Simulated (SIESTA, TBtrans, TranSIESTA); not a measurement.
# Transport through 5 layers of Ta in Cu(111), on the host's in-plane sites (partly relaxed at zero bias, lead layers held)

Which level of theory is enough for the transmission of 5 layers of Ta in Cu(111), on the host's in-plane sites (partly relaxed at zero bias, lead layers held)? The current runs along the third cell vector; the first and last atoms are layers of the leads.

Method: PBE, numerical atomic orbitals (DZP), PseudoDojo norm-conserving files converted to PSML; periodic bulk run, in the first sound run; inputs show where later runs differ, in SIESTA 5.4.2, TranSIESTA 5.4.2 and TBtrans 5.4.2.

Report form: the programs' logs are mostly left out.

In doubt: a PseudoDojo file used here is known to give poor structures and forces, which bears on pressures, cells, forces and phonons.

### 1. The starting structure

The cell holds 18 atoms: 13 Cu and 5 Ta. Its edges and angles: a = 2.574 Å, b = 2.574 Å, c = 43.266 Å, α = 90.0°, β = 90.0°, γ = 60.0°. Regions: left electrode layer, 3 atoms (3 Cu); scattering region, 12 atoms (7 Cu and 5 Ta); right electrode layer, 3 atoms (3 Cu). The structure's axis is c.

### 2. Relaxing the channel

The cell was put together by a script, and a conductance hangs on how the channel binds, so the channel relaxes first, in a cell of fixed length. The input lists the atoms that are held; the electrode layers are among them, since they must match the electrode run.

RELAX.fdf reads:

```
SystemLabel RELAX
NumberOfAtoms 18
NumberOfSpecies 2
%block ChemicalSpeciesLabel
  1 29 Cu
  2 73 Ta
%endblock ChemicalSpeciesLabel
LatticeConstant 1.0 Ang
%block LatticeVectors
  2.573869 0.000000 0.000000
  1.286934 2.229036 0.000000
  0.000000 0.000000 43.266182
%endblock LatticeVectors
AtomicCoordinatesFormat Ang
%block AtomicCoordinatesAndAtomicSpecies
  0.000000 0.000000 1.050777 1
  1.286934 0.743012 3.152332 1
  2.573869 1.486024 5.253887 1
  0.000000 0.000000 7.355442 1
  1.286934 0.743012 9.456997 1
  2.573869 1.486024 11.558552 1
  0.000000 0.000000 14.203927 2
  1.286934 0.743012 17.393120 2
  2.573869 1.486024 20.582313 2
  0.000000 0.000000 23.771507 2
  1.286934 0.743012 26.960700 2
  2.573869 1.486024 29.606074 1
  0.000000 0.000000 31.707629 1
  1.286934 0.743012 33.809184 1
  2.573869 1.486024 35.910739 1
  0.000000 0.000000 38.012294 1
  1.286934 0.743012 40.113849 1
  2.573869 1.486024 42.215404 1
%endblock AtomicCoordinatesAndAtomicSpecies
XC.Functional GGA
XC.Authors PBE
PAO.BasisSize DZP
PAO.EnergyShift 0.01 Ry
PAO.SplitNorm 0.15
Mesh.Cutoff 250 Ry
ElectronicTemperature 800 K
Spin non-polarized
MaxSCFIterations 70
SCF.MustConverge true
SCF.DM.Tolerance 0.001
SCF.H.Tolerance 0.01 eV
SCF.Mixer.Method Pulay
SCF.Mixer.Weight 0.05
SCF.Mixer.History 10
WriteMullikenPop 1
%block kgrid.MonkhorstPack
  6 0 0 0.0
  0 6 0 0.0
  0 0 2 0.0
%endblock kgrid.MonkhorstPack
Diag.ParallelOverK true
MD.TypeOfRun Broyden
MD.Steps 16
MD.MaxForceTol 0.08 eV/Ang
MD.MaxDispl 0.15 Ang
Geometry.Must.Converge false
WriteForces true
WriteMDXmol true
%block Geometry.Constraints
  atom [1 -- 3]
  atom [16 -- 18]
%endblock Geometry.Constraints
```

Run with:

```sh
$ OMP_NUM_THREADS=1 mpirun -n 4 siesta RELAX.fdf > relax.out
```

Run time: 13 min. Hardware: 4 MPI ranks of Arm Neoverse V1, shared host; peak memory 0.98 GiB.

One of the self-consistent cycles on the way hit its cap; the geometry one move past that of the least force is carried on.

### 3. The electrode

This step: PBE, numerical atomic orbitals (DZP), PseudoDojo norm-conserving files converted to PSML; periodic bulk run (SIESTA 5.4.2).

System of this step: principal layer of the lead. It takes space group Fm-3m (No. 225, cubic). The conventional cell has a = 3.640 Å, b = 3.640 Å, c = 3.640 Å, α = 90.00°, β = 90.00°, γ = 90.00°. Cu has 12 Cu at 2.57 Å nearest.

First the electrode alone: a periodic run of one principal layer, saved for the self-energies. Its Fermi level is the reference for all that follows.

ELEC.fdf reads:

```
SystemLabel ELEC
NumberOfAtoms 3
NumberOfSpecies 2
%block ChemicalSpeciesLabel
  1 29 Cu
  2 73 Ta
%endblock ChemicalSpeciesLabel
LatticeConstant 1.0 Ang
%block LatticeVectors
  2.573869 0.000000 0.000000
  1.286934 2.229036 0.000000
  0.000000 0.000000 6.304665
%endblock LatticeVectors
AtomicCoordinatesFormat Ang
%block AtomicCoordinatesAndAtomicSpecies
  0.000000 0.000000 1.050777 1
  1.286934 0.743012 3.152332 1
  2.573869 1.486024 5.253887 1
%endblock AtomicCoordinatesAndAtomicSpecies
XC.Functional GGA
XC.Authors PBE
PAO.BasisSize DZP
PAO.EnergyShift 0.01 Ry
PAO.SplitNorm 0.15
Mesh.Cutoff 300 Ry
ElectronicTemperature 300 K
Spin non-polarized
MaxSCFIterations 200
SCF.MustConverge true
SCF.DM.Tolerance 0.0001
SCF.H.Tolerance 0.001 eV
SCF.Mixer.Method Pulay
SCF.Mixer.Weight 0.05
SCF.Mixer.History 10
WriteMullikenPop 1
%block kgrid.MonkhorstPack
  10 0 0 0.0
  0 10 0 0.0
  0 0 16 0.0
%endblock kgrid.MonkhorstPack
Diag.ParallelOverK true
TS.HS.Save true
TS.DE.Save true
```

Run with:

```sh
$ OMP_NUM_THREADS=1 mpirun -n 4 siesta ELEC.fdf > dzp.lead.out
```

It took 15 s on 4 MPI ranks; peak memory 0.66 GiB.

This step gave:

```
free energy                                    : -15474.9949 eV
Fermi energy                                   : -1.013 eV
orbitals                                       : 57
largest coupling past the next principal layer : 0 eV
```

SIESTA lists orbital radii in bohr. The longest on the lead's atoms, 6.29 bohr, is 3.33 Å, so two such orbitals overlap up to 6.66 Å; the nearest atoms of layers two apart are 8.54 Å apart. The projectors of the pseudopotentials let the Hamiltonian reach a little farther than the overlap.

A principal layer may touch only the next one. The stored Hamiltonian has no element past the next layer.

### 4. The junction at zero bias

This step: PBE, numerical atomic orbitals (DZP), PseudoDojo norm-conserving files converted to PSML; open system by non-equilibrium Green functions (TranSIESTA 5.4.2).

System of this step: 5 layers of Ta in Cu(111), on the host's in-plane sites as built, then partly relaxed. The cell holds 18 atoms: 13 Cu and 5 Ta. Cell: a = 2.574 Å, b = 2.574 Å, c = 43.266 Å, α = 90.0°, β = 90.0°, γ = 60.0°. Regions: left electrode layer, 3 atoms (3 Cu); scattering region, 12 atoms (7 Cu and 5 Ta); right electrode layer, 3 atoms (3 Cu). The structure's axis is c.

Now the junction itself. A periodic cycle gives a start, then the density is found from Green functions with open boundaries, summed on a complex contour that starts below the deepest valence shell.

DEV.fdf reads:

```
SystemLabel DEV
NumberOfAtoms 18
NumberOfSpecies 2
%block ChemicalSpeciesLabel
  1 29 Cu
  2 73 Ta
%endblock ChemicalSpeciesLabel
LatticeConstant 1.0 Ang
%block LatticeVectors
  2.573869 0.000000 0.000000
  1.286934 2.229036 0.000000
  0.000000 0.000000 43.266182
%endblock LatticeVectors
AtomicCoordinatesFormat Ang
%block AtomicCoordinatesAndAtomicSpecies
  0.000000 0.000000 1.050777 1
  1.286934 0.743012 3.152332 1
  2.573869 1.486024 5.253887 1
  0.000000 0.000000 7.353532 1
  1.286932 0.743011 9.489441 1
  2.573885 1.486033 11.645349 1
  -0.000004 -0.000002 14.277767 2
  1.286933 0.743012 17.397568 2
  2.573869 1.486024 20.582268 2
  0.000001 0.000000 23.766807 2
  1.286938 0.743014 26.886767 2
  2.573855 1.486016 29.515553 1
  0.000002 0.000001 31.674961 1
  1.286934 0.743012 33.810911 1
  2.573868 1.486024 35.910680 1
  0.000000 0.000000 38.012294 1
  1.286934 0.743012 40.113849 1
  2.573869 1.486024 42.215404 1
%endblock AtomicCoordinatesAndAtomicSpecies
XC.Functional GGA
XC.Authors PBE
PAO.BasisSize DZP
PAO.EnergyShift 0.01 Ry
PAO.SplitNorm 0.15
Mesh.Cutoff 300 Ry
ElectronicTemperature 300 K
Spin non-polarized
MaxSCFIterations 200
SCF.MustConverge true
SCF.DM.Tolerance 0.002
SCF.H.Tolerance 0.03 eV
TS.SCF.DM.Tolerance 0.0001
TS.SCF.H.Tolerance 2.205e-04 Ry
SCF.Mixer.Method Pulay
SCF.Mixer.Weight 0.05
SCF.Mixer.History 10
WriteMullikenPop 1
%block kgrid.MonkhorstPack
  10 0 0 0.0
  0 10 0 0.0
  0 0 2 0.0
%endblock kgrid.MonkhorstPack
%block TS.Elecs
  Left
  Right
%endblock TS.Elecs
%block TS.Elec.Left
  HS ELEC.TSHS
  DM-init bulk
  chemical-potential Left
  semi-inf-direction -A3
  electrode-position 1
  bulk true
  Eta 0.0001 eV
  Out-of-core true
  tbt.Out-of-core false
%endblock TS.Elec.Left
%block TS.Elec.Right
  HS ELEC.TSHS
  DM-init bulk
  chemical-potential Right
  semi-inf-direction +A3
  electrode-position end -1
  bulk true
  Eta 0.0001 eV
  Out-of-core true
  tbt.Out-of-core false
%endblock TS.Elec.Right
%block TS.ChemPots
  Left
  Right
%endblock TS.ChemPots
%block TS.ChemPot.Left
  mu V/2
  contour.eq
    begin
      C-Left
      T-Left
    end
%endblock TS.ChemPot.Left
%block TS.Contour.C-Left
  part circle
  from -130.0 eV + V/2 to -10 kT + V/2
  points 40
  method g-legendre
%endblock TS.Contour.C-Left
%block TS.Contour.T-Left
  part tail
  from prev to inf
  points 10
  method g-fermi
%endblock TS.Contour.T-Left
%block TS.ChemPot.Right
  mu -V/2
  contour.eq
    begin
      C-Right
      T-Right
    end
%endblock TS.ChemPot.Right
%block TS.Contour.C-Right
  part circle
  from -130.0 eV - V/2 to -10 kT - V/2
  points 40
  method g-legendre
%endblock TS.Contour.C-Right
%block TS.Contour.T-Right
  part tail
  from prev to inf
  points 10
  method g-fermi
%endblock TS.Contour.T-Right
TS.Elecs.Neglect.Principal true
TS.Contours.Eq.Pole 2.5 eV
%block TS.Contours.nEq
  neq
%endblock TS.Contours.nEq
%block TS.Contour.nEq.neq
  part line
  from -|V|/2 - 5 kT to |V|/2 + 5 kT
  delta 0.02 eV
  method mid-rule
%endblock TS.Contour.nEq.neq
Diag.ParallelOverK true
SaveElectrostaticPotential true
DM.UseSaveDM true
SolutionMethod transiesta
TS.Voltage 0 eV
TS.SCF.dQ.Converge false
TS.Contours.nEq.Eta 0.005 eV
```

Run with:

```sh
$ OMP_NUM_THREADS=1 mpirun -n 4 siesta DEV.fdf > dzp.scf0.out
```

Elapsed: 15 min, on 4 MPI ranks; peak memory 0.98 GiB.

Numbers from this step:

- orbitals: 342
- excess charge of the open region: 1.40e-4 e

The open region is not held to a fixed charge; it ends 1.4e-4 electron over neutrality, which is small. The largest force on an atom between the electrode layers and over 3 Å from them is 0.61 eV/Å.

### 5. Transmission at zero bias

This step: PBE, numerical atomic orbitals (DZP), PseudoDojo norm-conserving files converted to PSML; open system by non-equilibrium Green functions (TBtrans 5.4.2).

With the Hamiltonian fixed, the transmission follows on an energy grid along the real axis; no further self-consistency is needed.

TBT.fdf reads:

```
TS.Voltage 0 eV
%block TBT.k
  20 0 0 0.0
  0 20 0 0.0
  0 0 1 0.0
%endblock TBT.k
%block TBT.Contour.line
  from -0.62 eV to 0.62 eV
  delta 0.04 eV
  method mid-rule
%endblock TBT.Contour.line
TBT.T.Bulk true
TBT.DOS.Gf true
TBT.T.Eig 0
TBT.Elecs.Eta 0.0001 eV
%include DEV.fdf
```

Run with:

```sh
$ OMP_NUM_THREADS=1 mpirun -n 4 tbtrans TBT.fdf > dzp.tbt0.out
```

Elapsed: 45 s, on 4 MPI ranks; peak memory 0.18 GiB.

This step gave:

```yaml
transmission_at_the_fermi_level: 0.3688
open_channels_of_the_lead: 0.8022
conductance: 0.3647 G₀
conductance_per_area: 4.93e14 S/m²
```

One spin. The transmission by energy, zero at the Fermi level:

| energy (eV) | transmission |
| --- | --- |
| -0.600 | 0.278 |
| -0.560 | 0.281 |
| -0.520 | 0.276 |
| -0.480 | 0.308 |
| -0.440 | 0.358 |
| -0.400 | 0.339 |
| -0.360 | 0.325 |
| -0.320 | 0.344 |
| -0.280 | 0.413 |
| -0.240 | 0.428 |
| -0.200 | 0.416 |
| -0.160 | 0.396 |
| -0.120 | 0.420 |
| -0.080 | 0.401 |
| -0.040 | 0.360 |
| 0.000 | 0.369 |
| 0.040 | 0.350 |
| 0.080 | 0.358 |
| 0.120 | 0.341 |
| 0.160 | 0.372 |
| 0.200 | 0.362 |
| 0.240 | 0.358 |
| 0.280 | 0.370 |
| 0.320 | 0.373 |
| 0.360 | 0.379 |
| 0.400 | 0.384 |
| 0.440 | 0.417 |
| 0.480 | 0.412 |
| 0.520 | 0.410 |
| 0.560 | 0.414 |
| 0.600 | 0.425 |

At the mean Fermi level; k in fractions of b1, b2. Transmission by k, the first 40 of 202 rows:

| k1 | k2 | weight | t |
| --- | --- | --- | --- |
| -0.45 | 1.74e-17 | 0.005 | 0.6389 |
| -0.4 | 3.68e-18 | 0.005 | 0.9539 |
| -0.35 | -1.00e-17 | 0.005 | 0.9656 |
| -0.3 | 1.25e-17 | 0.005 | 0.5174 |
| -0.25 | 1.56e-17 | 0.005 | 6.59e-4 |
| -0.2 | 1.84e-18 | 0.005 | 0.006117 |
| -0.15 | 6.27e-18 | 0.005 | 3.64e-5 |
| -0.1 | 9.21e-19 | 0.005 | 5.53e-6 |
| -0.05 | 4.61e-19 | 0.005 | 8.98e-15 |
| 0 | 0 | 0.0025 | 3.50e-15 |
| 0.5 | -3.11e-17 | 0.0025 | 0.01611 |
| -0.45 | 0.05 | 0.005 | 0.1064 |
| -0.4 | 0.05 | 0.005 | 0.9803 |
| -0.35 | 0.05 | 0.005 | 0.9998 |
| -0.3 | 0.05 | 0.005 | 0.7896 |
| -0.25 | 0.05 | 0.005 | 0.1632 |
| -0.2 | 0.05 | 0.005 | 0.1018 |
| -0.15 | 0.05 | 0.005 | 1.74e-5 |
| -0.1 | 0.05 | 0.005 | 1.84e-5 |
| -0.05 | 0.05 | 0.005 | 6.71e-13 |
| 0 | 0.05 | 0.005 | 8.98e-15 |
| 0.05 | 0.05 | 0.005 | 8.98e-15 |
| 0.1 | 0.05 | 0.005 | 6.70e-13 |
| 0.15 | 0.05 | 0.005 | 1.84e-5 |
| 0.2 | 0.05 | 0.005 | 1.74e-5 |
| 0.25 | 0.05 | 0.005 | 0.1017 |
| 0.3 | 0.05 | 0.005 | 0.1633 |
| 0.35 | 0.05 | 0.005 | 0.7896 |
| 0.4 | 0.05 | 0.005 | 0.9998 |
| 0.45 | 0.05 | 0.005 | 0.9802 |
| 0.5 | 0.05 | 0.005 | 0.1064 |
| -0.45 | 0.1 | 0.005 | 0.004159 |
| -0.4 | 0.1 | 0.005 | 0.7582 |
| -0.35 | 0.1 | 0.005 | 0.9881 |
| -0.3 | 0.1 | 0.005 | 0.9011 |
| -0.25 | 0.1 | 0.005 | 0.3684 |
| -0.2 | 0.1 | 0.005 | 0.1133 |
| -0.15 | 0.1 | 0.005 | 1.43e-5 |
| -0.1 | 0.1 | 0.005 | 4.14e-6 |
| -0.05 | 0.1 | 0.005 | 1.84e-5 |

Mulliken DOS an atom, one spin over height of the atomic layer and energy from the Fermi level.

Ten even steps from '0' (0.10 states/eV) to '9' (1.55 states/eV), each cell a mean:
```
000000000000
000000000000
000000000000
000000000000
000000000000
000000000000
000000000000
000110110000
000110110000
000100010000
000111110000
000111110000
000111210000
000221220000
000325230000
000359530000
000248420000
000000000000
000101010000
000100010000
000000000000
000100010000
```
Columns: height of the atomic layer (Å) from 7.35 to 35.9 (not evenly spaced); rows upwards: energy from the Fermi level (eV) from -0.6 to 0.6.

One spin. Table of open channels of the lead by energy, zero at the Fermi level:

| energy (eV) | open channels of the lead |
| --- | --- |
| -0.600 | 0.712 |
| -0.560 | 0.712 |
| -0.520 | 0.697 |
| -0.480 | 0.727 |
| -0.440 | 0.727 |
| -0.400 | 0.727 |
| -0.360 | 0.727 |
| -0.320 | 0.757 |
| -0.280 | 0.787 |
| -0.240 | 0.802 |
| -0.200 | 0.802 |
| -0.160 | 0.802 |
| -0.120 | 0.802 |
| -0.080 | 0.802 |
| -0.040 | 0.802 |
| 0.000 | 0.802 |
| 0.040 | 0.802 |
| 0.080 | 0.802 |
| 0.120 | 0.802 |
| 0.160 | 0.787 |
| 0.200 | 0.787 |
| 0.240 | 0.787 |
| 0.280 | 0.787 |
| 0.320 | 0.787 |
| 0.360 | 0.787 |
| 0.400 | 0.787 |
| 0.440 | 0.817 |
| 0.480 | 0.817 |
| 0.520 | 0.817 |
| 0.560 | 0.817 |
| 0.600 | 0.877 |

One spin; device region. Density of states, device against energy, zero at the Fermi level; read off at these points:

| energy (eV) | density of states, device (states/eV) |
| --- | --- |
| -0.600 | 2.09 |
| -0.560 | 2.35 |
| -0.520 | 1.91 |
| -0.480 | 2.30 |
| -0.440 | 2.75 |
| -0.400 | 2.42 |
| -0.360 | 1.91 |
| -0.320 | 2.08 |
| -0.280 | 9.99 |
| -0.240 | 2.86 |
| -0.200 | 5.10 |
| -0.160 | 2.93 |
| -0.120 | 3.63 |
| -0.080 | 2.81 |
| -0.040 | 2.36 |
| 0.000 | 2.72 |
| 0.040 | 2.18 |
| 0.080 | 2.29 |
| 0.120 | 1.92 |
| 0.160 | 2.52 |
| 0.200 | 2.32 |
| 0.240 | 1.60 |
| 0.280 | 1.99 |
| 0.320 | 1.47 |
| 0.360 | 1.44 |
| 0.400 | 1.45 |
| 0.440 | 1.80 |
| 0.480 | 1.62 |
| 0.520 | 1.56 |
| 0.560 | 1.57 |
| 0.600 | 1.83 |

The conductance is 0.365 G0. By hand: With G0 = 2e²/h = 77.48 µS, G = 0.365 × 77.48 µS = 28.3 µS, a resistance of 35.4 kΩ a cell. Per area that is a resistance of 0.00203 Ω µm², or 1.11 fΩ m² once the contact resistance of the lead's 0.8022 channels (thermal mean) is taken off.

### 6. The junction at zero bias, case periodic cell

This step: PBE, numerical atomic orbitals (DZP), PseudoDojo norm-conserving files converted to PSML; periodic run of the junction (SIESTA 5.4.2).

Changed here: periodic cell. A periodic run needs no contour and no self-energies in its cycle; at zero bias it agrees with the open one where the leads screen well.

Edit DEV.fdf of step 4 so:

```diff
@@ -44,6 +44,4 @@
 SCF.MustConverge true
-SCF.DM.Tolerance 0.002
-SCF.H.Tolerance 0.03 eV
-TS.SCF.DM.Tolerance 0.0001
-TS.SCF.H.Tolerance 2.205e-04 Ry
+SCF.DM.Tolerance 0.0001
+SCF.H.Tolerance 0.001 eV
 SCF.Mixer.Method Pulay
@@ -141,5 +139,3 @@
 DM.UseSaveDM true
-SolutionMethod transiesta
-TS.Voltage 0 eV
-TS.SCF.dQ.Converge false
-TS.Contours.nEq.Eta 0.005 eV
+SolutionMethod diagon
+TS.HS.Save true
```

Run with:

```sh
$ OMP_NUM_THREADS=1 mpirun -n 4 siesta DEV.fdf > periodic.scf0.out
```

It took 5.4 min on 4 MPI ranks; peak memory 0.98 GiB.

Counted from each run's Fermi level, the end layer's on-site energies lie 0.013 eV from those of the bulk electrode, a small step on average. The largest force on an atom between the electrode layers is 0.61 eV/Å.

### 7. Transmission at zero bias, case periodic cell

This step: PBE, numerical atomic orbitals (DZP), PseudoDojo norm-conserving files converted to PSML; Hamiltonian of the periodic cell between leads' self-energies (TBtrans 5.4.2).

Edit TBT.fdf of step 5 so:

```diff
@@ -1,2 +1,3 @@
 TS.Voltage 0 eV
+TBT.HS DEV.TSHS
 %block TBT.k
```

Run with:

```sh
$ OMP_NUM_THREADS=1 mpirun -n 4 tbtrans TBT.fdf > periodic.tbt0.out
```

Wall time 46 s (4 MPI ranks); peak memory 0.2 GiB.

One spin. Table of transmission by energy, zero at the Fermi level:

energy (eV), transmission and a bar from the least value:
```
   -0.600      0.281 #
   -0.560      0.274 
   -0.480      0.333 ###########
   -0.440      0.350 ##############
   -0.360      0.327 ##########
   -0.320      0.363 #################
   -0.240      0.426 #############################
   -0.200      0.409 ##########################
   -0.160      0.411 ##########################
   -0.120      0.427 #############################
   -0.080      0.405 #########################
   -0.040      0.354 ###############
    0.000      0.354 ###############
    0.040      0.372 ###################
    0.080      0.343 #############
    0.160      0.386 #####################
    0.200      0.357 ################
    0.240      0.364 #################
    0.320      0.376 ###################
    0.360      0.381 ####################
    0.440      0.409 ##########################
    0.480      0.409 ##########################
    0.560      0.418 ###########################
    0.600      0.432 ##############################
```

The conductance is 0.363 G0, 0.59 % under that of the case PBE, DZP. Per area that is a resistance of 0.00204 Ω µm², or 1.12 fΩ m² once the contact resistance of the lead's 0.8022 channels (thermal mean) is taken off.

### 8. Self-consistent junction, 0 V, case basis SZP, periodic cell

This step: PBE, numerical atomic orbitals (SZP), PseudoDojo norm-conserving files converted to PSML; periodic run of the junction (SIESTA 5.4.2).

Changed here: basis SZP, periodic cell. A smaller basis is cheaper as a rule and a larger one more complete; the conductance shows what that is worth. The electrode was run again at this level first.

Edit DEV.fdf of step 6 so:

```diff
@@ -36,3 +36,3 @@
 XC.Authors PBE
-PAO.BasisSize DZP
+PAO.BasisSize SZP
 PAO.EnergyShift 0.01 Ry
```

Run with:

```sh
$ OMP_NUM_THREADS=1 mpirun -n 4 siesta DEV.fdf > szp.scf0.out
```

Elapsed: 2.3 min, on 4 MPI ranks; peak memory 0.86 GiB.

Counted from each run's Fermi level, the end layer's on-site energies lie 0.014 eV from those of the bulk electrode, a small step on average.

### 9. Transmission at zero bias, case basis SZP, periodic cell

This step: PBE, numerical atomic orbitals (SZP), PseudoDojo norm-conserving files converted to PSML; Hamiltonian of the periodic cell between leads' self-energies (TBtrans 5.4.2).

TBT.fdf is that of step 7.

Run with:

```sh
$ OMP_NUM_THREADS=1 mpirun -n 4 tbtrans TBT.fdf > szp.tbt0.out
```

Elapsed: 19 s, on 4 MPI ranks; peak memory 0.2 GiB.

One spin. Table of transmission by energy, zero at the Fermi level:

energy (eV), transmission and a bar from the least value:
```
   -0.600      0.298 ######
   -0.560      0.269 
   -0.520      0.292 ####
   -0.480      0.347 ###############
   -0.440      0.325 ###########
   -0.400      0.313 ########
   -0.360      0.316 #########
   -0.320      0.355 ################
   -0.280      0.415 ############################
   -0.240      0.428 ##############################
   -0.200      0.399 #########################
   -0.160      0.394 ########################
   -0.120      0.413 ###########################
   -0.080      0.373 ####################
   -0.040      0.342 ##############
    0.000      0.367 ###################
    0.040      0.372 ###################
    0.080      0.333 ############
    0.120      0.337 #############
    0.160      0.386 ######################
    0.200      0.346 ###############
    0.240      0.367 ###################
    0.280      0.364 ##################
    0.320      0.372 ####################
    0.360      0.379 #####################
    0.400      0.382 #####################
    0.440      0.386 ######################
    0.480      0.398 ########################
    0.520      0.401 #########################
    0.560      0.408 ##########################
    0.600      0.418 ############################
```

The conductance is 0.361 G0, 1.1 % under that of the case PBE, DZP. Per area that is a resistance of 0.00205 Ω µm², or 1.13 fΩ m² once the contact resistance of the lead's 0.8022 channels (thermal mean) is taken off.

(Part 1 of 2 ends here.)

[Logs are printed without paths, hosts, clocks, repeated set-up lines and the standing remarks that a program may print on its own settings, such as how far it seeks lower states.]

[Hosts, paths, dates, database ids (printed as entryN), source tags and the programs' standing remarks are cut or masked in the printed files.]
